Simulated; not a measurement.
# CdTe(111) slab, H on both faces (54 atoms): cheaper and dearer calculations compared, part 3 of 3

One fixed geometry of CdTe(111) slab, H on both faces (54 atoms) is solved on a ladder of settings. A setting counts as converged where the r.m.s. difference of forces stays under 1 % of the r.m.s. force.

Kohn-Sham DFT, PBE, PAW (set soft_2, large core), plane waves.

The cell: 18 Cd, 18 Te and 18 H. Caps of real hydrogen don't mimic the fractional bonds of a polar compound. Sampling is at Γ alone, for a cell whose shortest periodic width is 12 Å. Spin–orbit coupling is left out.

So far. Step 8 (Cutoff 250 eV): Forces differ from the reference by 62 meV/Å r.m.s., 15 % of their size, far over a tolerance of 1 %; the energy by +651 meV/atom. The setting is coarser than the default on purpose. Step 9 (A run with a doubtful setting): The fault in the input: an enormous U (hamiltonian.hubbard = {"sites": [{"species": "Cd", "l": "p", "u_eff": 20.0}]}). The fix is to take out hamiltonian.hubbard.

### Step 10. What each setting buys

Each row is set against the plane-wave reference (Kohn-Sham DFT, PBE, PAW (set soft_2, large core), plane waves; r.m.s. force component 0.418 eV/Å). Energies are set beside the reference only for runs with its functional, potentials and electron count. Times are for 4 threads of AMD EPYC 9R45, shared host. The reference's time includes ELF and grids, which some other runs skip.

```
                                           run  Δ force, r.m.s. (meV/Å)  share of r.m.s. force (%)  Δ energy (meV/atom)  Δ gap (eV)  cycles     time  host memory (GiB)
                                     reference                        -                          -                    -           -      11     37 s                3.3
                                 cutoff 500 eV                     1.48                      0.354                -1.68      1.0e-4      11     55 s                4.1
        functional r2SCAN (small core, 500 eV)                     97.4                       23.3                    -        0.25       9  2.2 min                6.8
                   functional LDA (small core)                      110                       26.2                    -     -0.0959      10     41 s                3.6
                               functional RPBE                     48.1                       11.5                    -      0.0647      12     37 s                3.2
isolated slab (cell lengthened by the program)                     23.3                       5.57                 9.82     -0.0706      15  1.8 min                6.1
                                 cutoff 250 eV                     62.2                       14.9                  651      2.0e-4      11     22 s                1.7
```

### Step 11. What the reference run shows

With the settings judged, the reference run is read for its physics.

Length of the force by element:

```
element  coordination  atoms  mean length of the force (eV/Å)  spread   least  most
     Cd           all     18                            0.727   0.246   0.274  1.11
      H           all     18                            0.336   0.298  0.0845  1.35
     Te           all     18                            0.812   0.353   0.127  1.30
```

Löwdin charges by element (they lack the spilled electrons, 0.085 e an atom on average):

```
element  coordination  atoms  mean charge (e)  spread   least    most
     Cd           all     18             1.13  0.0289    1.09    1.16
      H           all     18           -0.200   0.217  -0.420  0.0214
     Te           all     18           -0.671   0.235  -0.914  -0.430
```

By region:

```
  region  atoms  mean length of the force (eV/Å)
    slab     36                             0.77
hydrogen     18                            0.336
```

States in the cell by windows of 1 eV, zero at the Fermi level; the larger projections on atomic orbitals stand beside the total:

```
from (eV)  to (eV)  total  slab  Cd d  Te p  H s  hydrogen  Cd s
      -10       -9   89.7  89.1  85.5   1.9  0.5       0.5   0.2
       -9       -8    5.6   5.4   5.3   0.1  0.2       0.2   0.0
       -8       -7   84.7  84.0  81.0   1.5  0.6       0.6   0.5
       -7       -6   14.0   9.9   0.5   6.8  3.8       3.8   2.0
       -6       -5    9.3   7.8   0.3   5.3  1.3       1.3   1.7
       -5       -4   15.0  14.1   0.4  10.1  0.6       0.6   2.8
       -4       -3   18.7  16.5   0.5  10.3  1.8       1.8   4.8
       -3       -2   34.3  32.2   1.0  30.5  0.7       0.7   0.4
       -2       -1   13.7  12.6   0.5  11.4  0.6       0.6   0.4
       -1        0   21.1  10.7   0.9   8.3  9.1       9.1   1.2
        0        1    2.0   1.5   0.0   0.6  0.1       0.1   0.8
        1        2   28.2  14.3   0.1   8.4  6.8       6.8   4.5
        2        3   20.0   7.7   0.0   3.3  1.8       1.8   3.9
        3        4   22.8   5.4   0.0   2.4  1.1       1.1   2.8
```

Between -26 and -10 eV lie 36 more states.

The stored curve holds about 342 of the 486 electrons; the rest, give or take the few that broadening carries across the Fermi level, lie in deeper levels below its range.

The levels nearest the highest filled one (over half full), pooled over k-points and spins:

```
level less the highest filled one (eV)  occupation
                                -0.319           2
                                -0.304           2
                                -0.298           2
                                -0.289           2
                               -0.0148           2
                                     0        2.00
                                 0.791       0.001
                                  1.73           0
                                  1.77           0
                                  1.80           0
                                  1.80           0
                                  1.83           0
```

Planar average of the electrostatic potential energy along the normal, with the Fermi level as zero, after a running mean with a triangular window 4 Å wide at its base:

```
height (Å)  potential energy (eV)
       0.0                   4.70
       0.6                   4.51
       1.2                   4.33
       1.6                   4.19
       2.2                   4.01
       2.8                   3.82
       3.4                   3.63
       4.0                   3.40
       4.6                   3.05
       5.0                   2.66
       5.6                   1.74
       6.2                   0.24
       6.8                  -1.77
       7.4                  -3.65
       8.0                  -4.45
       8.5                  -4.05
       9.1                  -2.48
       9.6                  -0.91
      10.2                  -0.53
      10.8                  -1.46
      11.4                  -2.56
      11.9                  -2.74
      12.5                  -1.64
      13.1                   0.57
      13.7                   2.88
      14.2                   4.55
      14.8                   5.46
      15.3                   5.74
      15.9                   5.84
      16.5                   5.77
      17.1                   5.61
      17.7                   5.43
      18.3                   5.25
      18.7                   5.11
      19.3                   4.93
      19.9                   4.74
```

Electrostatic potential energy in the ca plane at fractional y = 0.000, with atoms of Te and H within 0.2 Å of it. With pseudopotentials it is smooth inside the atoms' cores, unlike the true potential.

Ten even steps from '0' (-26 eV) to '9' (6 eV), each cell a mean:
```
99888535200003788999999999999999999999999999
99988888643347889999999999999999999999999999
99999888887777889998888889999999999999999999
99999988888877788998877788999999999999999999
99999988888877888998877888999999999999999999
99998888876677889999888899999999999999999999
99988877520025788999999999999999999999999999
99887313102201688999999999999999999999999999
99888535200102688999999999999999999999999999
99988888642246788999999999999999999999999999
99999888887777888998888889999999999999999999
99999988888877788988877788999999999999999999
99999988888877888998877888999999999999999999
99998888876677889999888899999999999999999999
99988877520025789999999999999999999999999999
99887313102201688999999999999999999999999999
99988534200003788999999999999999999999999999
99988888643346889999999999999999999999999999
99999888887778888998888889999999999999999999
99999988888877788988777788999999999999999999
99999988888877888988877888999999999999999999
99998888876677889999888899999999999999999999
99988877510025788999999999999999999999999999
99887313102202688999999999999999999999999999
```
Columns run along c (16.0 Å, from fractional 0.19 to 0.99 of the cell; values clipped at the 3rd and 97th percentile), rows up along a (13.7 Å). Atoms in or near the plane, at fractional coordinates: Te at (0.38, 0.00), Te at (0.38, 0.33), Te at (0.38, 0.67), H at (0.30, 0.00), H at (0.30, 0.33), H at (0.30, 0.67).

ELF in the ca plane at fractional y = 0.000, with atoms of Te and H within 0.2 Å of it. It is the smooth field of the valence electrons, not physical close to the nuclei.

Values in units of 1e-1, 13 rows by 16 columns, each cell a mean:
```
0.0 0.1 3.8 8.9 8.0 5.9 6.9 2.1 0.4 1.0 0.6 0.2 0.2 0.1 0.0 0.0
0.0 0.0 0.2 1.0 1.5 4.1 3.1 1.6 3.6 5.8 2.6 1.7 4.8 3.6 0.3 0.0
0.0 0.0 0.1 0.4 1.0 3.2 2.5 1.7 4.1 6.4 2.7 1.9 5.5 4.3 0.4 0.0
0.0 0.1 3.0 7.9 7.2 6.3 7.0 2.0 0.7 1.7 0.9 0.3 0.4 0.1 0.0 0.0
0.0 0.2 4.9 9.7 9.1 5.0 6.3 2.5 0.2 0.3 0.2 0.1 0.0 0.0 0.0 0.0
0.0 0.0 0.8 3.2 3.5 6.4 5.2 1.6 2.4 4.5 2.1 1.1 2.5 1.6 0.1 0.0
0.0 0.0 0.0 0.1 0.4 1.7 1.8 1.9 4.6 7.0 3.0 2.0 6.4 5.7 0.6 0.0
0.0 0.0 1.2 4.7 4.9 7.1 6.5 1.6 1.7 3.5 1.7 0.8 1.5 0.8 0.1 0.0
0.0 0.1 4.5 9.8 9.4 4.5 6.0 2.7 0.1 0.2 0.1 0.0 0.0 0.0 0.0 0.0
0.0 0.0 1.7 6.0 5.9 6.9 6.8 1.7 1.2 2.6 1.3 0.6 1.0 0.5 0.0 0.0
0.0 0.0 0.0 0.1 0.5 2.1 1.9 1.8 4.5 6.9 3.0 2.0 6.2 5.6 0.6 0.0
0.0 0.0 0.4 1.9 2.6 5.8 4.4 1.5 3.1 5.4 2.5 1.3 3.3 2.4 0.2 0.0
0.0 0.1 4.3 9.4 8.7 5.4 6.6 2.3 0.3 0.6 0.4 0.1 0.1 0.0 0.0 0.0
```
Columns run along c (16.0 Å, from fractional 0.10 to 0.90 of the cell), rows up along a (13.7 Å). Atoms in or near the plane, at fractional coordinates: Te at (0.38, 0.00), Te at (0.38, 0.33), Te at (0.38, 0.67), H at (0.30, 0.00), H at (0.30, 0.33), H at (0.30, 0.67).

Mean Löwdin charges: Cd +1.13, H -0.20, Te -0.67 e (they miss 0.94 % of the electrons, so they add up to more than the cell's charge). The potential slopes across the vacuum by 0.31 eV/Å: the slab bears a dipole, and with periodic images along the normal there is no flat vacuum level to read.

### Step 12. Local order

Bonds and neighbours are counted at the geometry of the runs.

Normalised to the volume that the atoms fill. g(r), total and by pair (bins of 0.2 Å):

```
r (Å)  total  Cd-Cd  Cd-H  Cd-Te    H-H  H-Te  Te-Te
 1.60   1.64   0.00  1.45   0.00   0.00  5.95   0.00
 1.80   1.22   0.00  4.78   0.00   0.00  0.68   0.00
 2.00   0.00   0.00  0.00   0.00   0.00  0.00   0.00
 2.20   0.00   0.00  0.00   0.00   0.00  0.00   0.00
 2.40   0.00   0.00  0.00   0.00   0.00  0.00   0.00
 2.60   0.00   0.00  0.00   0.00   0.00  0.00   0.00
 2.80   3.62   0.00  0.00  16.30   0.00  0.00   0.00
 3.00   0.00   0.00  0.00   0.00   0.00  0.00   0.00
 3.20   0.00   0.00  0.00   0.00   0.00  0.00   0.00
 3.40   0.00   0.00  0.00   0.00   0.00  0.00   0.00
 3.60   0.30   0.00  1.05   0.00   0.00  0.30   0.00
 3.80   1.46   0.00  2.92   0.00   0.00  3.63   0.00
 4.00   0.00   0.00  0.00   0.00   0.00  0.00   0.00
 4.20   0.00   0.00  0.00   0.00   0.00  0.00   0.00
 4.40   0.00   0.00  0.00   0.00   0.00  0.00   0.00
 4.60   4.64  15.68  0.00   0.00  10.46  0.00  15.66
 4.80   1.56   0.00  3.08   0.00   0.00  3.94   0.00
 5.00   0.48   0.00  1.50   0.00   0.00  0.67   0.00
 5.20   0.02   0.00  0.00   0.07   0.00  0.00   0.00
 5.40   2.10   0.00  0.00   9.41   0.00  0.00   0.00
 5.60   0.00   0.00  0.00   0.00   0.00  0.00   0.00
 5.80   0.37   0.00  1.00   0.00   0.00  0.65   0.00
 6.00   0.99   0.00  2.02   0.00   0.00  2.43   0.00
 6.20   0.01   0.00  0.05   0.00   0.00  0.00   0.00
 6.40   0.46   2.33  0.00   0.00   0.00  0.00   1.84
 6.60   0.12   0.29  0.00   0.00   0.00  0.00   0.77
 6.80   0.39   0.00  1.08   0.00   0.00  0.69   0.00
 7.00   1.20   0.00  0.08   4.86   0.00  0.47   0.00
```

Bonds by pair of elements; cutoffs follow the first minimum of g(r), held within bounds set by covalent radii, and pairs that aren't listed don't count as bonded:

```
pair A-B  cutoff (Å)  bonds  mean length (Å)  spread (Å)  shortest (Å)  B about A  A about B
    Cd-H        2.12      9             1.71       0.014          1.69        0.5        0.5
   Cd-Te        3.27     63             2.81       0.025          2.74        3.5        3.5
    H-Te        2.12      9             1.67       0.032          1.61        0.5        0.5
```

How many atoms have how many bonded neighbours:

```
element  mean   1   4
     Cd     4   0  18
      H     1  18   0
     Te     4   0  18
```

With the cutoffs above, all Cd atoms have 4, all H atoms have 1 and all Te atoms have 4 bonded neighbours.

A closer look about H47, which bears the longest force: 17 atoms, nearest first, numbered in the order of the input, with positions taken from that point.

```
atom      x      y      z  distance (Å)  bonds  Löwdin charge (e)     Fx     Fy  Fz (eV/Å)
 H47   0.00   0.00   0.00          0.00      1               0.02   0.00  -0.01      -1.35
Te22   0.00  -0.02   1.61          1.61      4              -0.43   0.00   0.18       0.86
Cd17   2.30  -1.33   2.54          3.67      4               1.10  -0.03   0.09       1.02
 Cd9   0.03   2.68   2.52          3.68      4               1.09   0.00  -0.20       1.10
 Cd5  -2.31  -1.31   2.58          3.70      4               1.10   0.11  -0.14       0.76
 H45  -2.28  -3.95  -0.03          4.56      1               0.02  -0.01  -0.01      -0.58
 H43   2.27   3.97  -0.06          4.57      1               0.02   0.02   0.02      -0.12
 H41  -4.58   0.01  -0.06          4.58      1               0.01   0.02   0.02       0.16
 H53  -2.27   3.97  -0.05          4.58      1               0.02  -0.04   0.02       0.07
 H37   4.58   0.02  -0.05          4.58      1               0.01   0.00   0.01      -0.12
 H51   2.27  -3.98  -0.08          4.58      1               0.01   0.02   0.03       0.37
Te10  -4.55   0.04   1.64          4.84      4              -0.44  -0.16  -0.08      -0.78
Te30   2.28  -3.95   1.63          4.85      4              -0.44   0.11  -0.22      -0.90
 Te2   4.58   0.00   1.63          4.87      4              -0.44   0.11   0.02      -0.39
Te18  -2.30  -3.97   1.62          4.87      4              -0.44   0.03   0.11       0.08
Te34  -2.29   3.98   1.64          4.88      4              -0.43   0.26   0.04      -0.76
Te14   2.32   4.00   1.62          4.90      4              -0.43  -0.06  -0.13      -0.50
```

The column of bonds counts only the pairs Cd-H within 2.12 Å, Cd-Te within 3.27 Å, H-Te within 2.12 Å; other neighbours, such as metal atoms beside each other in a compound, aren't counted, and periodic images can show an atom twice.

### Step 13. Outcome

```
free energy per atom                             : -4405.0339 eV/atom
r.m.s. force component                           : 0.4183 eV/Å
gap (highest filled to lowest empty level) : 0.7914 eV
wall time of the 8 DFT runs                      : 7.8 min
```

What this shows: Tightening the reference moves its forces by 0.35 % with a cutoff of 500 eV and 5.6 % with cutting off the images along the normal, so it isn't converged in the treatment of images. No finished run tests a denser k-mesh on its own, so convergence there is open. Of the other numerical variants, cutoff 250 eV (15 %) lies over 1 %. The change to functional RPBE moves the forces by 48 meV/Å r.m.s. (11 %). Left aside here: functional r2SCAN (small core, 500 eV) (97 meV/Å) and functional LDA (small core) (110 meV/Å).

In the run with isolated slab (cell lengthened by the program): the potential stands 6.97 eV above the highest filled level over the upper face and 3.18 eV under the lower one, a reading of the ionisation potential at this level on the run's k-points; the difference is the slab's dipole. In the reference run: between filled and empty levels lie 0.791 eV at Γ alone; the mesh holds the band edges only if they fold onto it, so the gap at this level can be narrower or closed, and states at the surface or the caps may set it. With the cutoffs above, all Cd atoms have 4, all H atoms have 1 and all Te atoms have 4 bonded neighbours.

**Limits.** The geometry was built by rule, was displaced at random and isn't relaxed at this level: its force components are 0.42 eV/Å r.m.s. The slab bears a dipole and has periodic images along its normal, so a spurious field crosses the vacuum.

[Logs are printed without paths, hosts, clocks, repeated set-up lines and the standing remarks that a program may print on its own settings, such as how far it seeks lower states.]

[Hosts, paths, dates, database ids (printed as entryN), source tags and the programs' standing remarks are cut or masked in the printed files.]
